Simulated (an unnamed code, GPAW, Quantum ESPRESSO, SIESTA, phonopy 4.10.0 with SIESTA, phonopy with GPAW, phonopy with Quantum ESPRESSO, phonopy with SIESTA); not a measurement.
## TlGeH3 (Pm-3m): frozen phonons in the unit cell: from forces to phonons, SIESTA LDA SZP

phonopy 4.10.0 with SIESTA 5.4.2; DFT LDA, numerical atomic orbitals (SZP), PseudoDojo norm-conserving pseudopotentials converted to PSML.

The structure was built from a prototype and need not be the compound's stable phase.

Symmetry: Pm-3m, No. 221, cubic system. Conventional cell: a = 3.890 Å, b = 3.890 Å, c = 3.890 Å, α = 90.00°, β = 90.00°, γ = 90.00°. Nearest to Tl lie 12 H at 2.75 Å. Nearest to Ge lie 6 H at 1.95 Å. Nearest to H lie 2 Ge at 1.95 Å. Farther neighbours are not listed.

Worked out from the results:

| Quantity | Value |
| --- | --- |
| highest optical zone-centre mode (no LO-TO term) | 457.4 cm⁻¹ |
| lowest optical zone-centre mode | -948.3 cm⁻¹ |

No LO-TO term; unit eigenvectors of the mass-weighted matrix. The modes at Γ (shares of kinetic energy by element, %) (negative means imaginary):

```
mode  frequency (cm⁻¹)  symmetry  Tl %  Ge %  H %
   1            -948.3       T1u     0     1   99
   2            -948.3       T1u     0     1   99
   3            -948.3       T1u     0     1   99
   4               0.0       T1u    73    26    1
   5               0.0       T1u    73    26    1
   6               0.0       T1u    73    26    1
   7              99.9       T1u    27    71    2
   8              99.9       T1u    27    71    2
   9              99.9       T1u    27    71    2
  10             451.1       T2u     0     0  100
  11             451.1       T2u     0     0  100
  12             451.1       T2u     0     0  100
  13             457.4       T1u     0     2   98
  14             457.4       T1u     0     2   98
  15             457.4       T1u     0     2   98
```

Displacements in mode 3 (-948.3 cm⁻¹), the largest set to 1:
```
Tl1  0.00  0.00  0.00
Ge2 -0.01  0.00  0.00
H3   0.01  0.00  0.00
H4   0.01  0.00  0.00
H5   1.00  0.00  0.00
```

Displacements in mode 12 (451.1 cm⁻¹), the largest set to 1:
```
Tl1  0.00  0.00  0.00
Ge2  0.00  0.00  0.00
H3  -1.00 -0.02  0.00
H4   1.00  0.00  0.02
H5   0.00  0.02 -0.02
```

The highest optical mode goes from 584 cm⁻¹ in the first level to 457 cm⁻¹ in the same cell.

What was run to get this?

The system, level and task follow from the heading and the kind of results. Meshes, cutoffs and thresholds can't be read from the results; these are the ones that the run used.

Contents of phonons.py:

```python
import numpy as np
import phonopy

ph = phonopy.load('phonopy_disp.yaml', produce_fc=False, is_nac=False)
f = np.load('forces.npy')
ph.forces = f - f.mean(axis=1, keepdims=True)
ph.produce_force_constants()
ph.symmetrize_force_constants()
ph.run_qpoints([[0, 0, 0]])
print('THz', np.round(ph.qpoints.frequencies[0], 3))
ph.set_irreps([0, 0, 0], degeneracy_tolerance=0.05)
ph.show_irreps()
```

On the command line:

```console
> python phonons.py
```

Run time: 64 s on 4 threads of Arm Neoverse V2, shared host (SIESTA, forces on displaced supercells, LDA, TlGeH3, 5 atoms, k-mesh 10×10×10, basis SZP, supercell 1×1×1).

[Host names and launcher messages were left out of these logs when they were recorded.]

[Logs are printed without paths, hosts, clocks, repeated set-up lines and the standing remarks that a program may print on its own settings, such as how far it seeks lower states.]

[Hosts, paths, dates, database ids (printed as entryN), source tags and the programs' standing remarks are cut or masked in the printed files.]

[This study's Quantum ESPRESSO runs used version 7.5.]
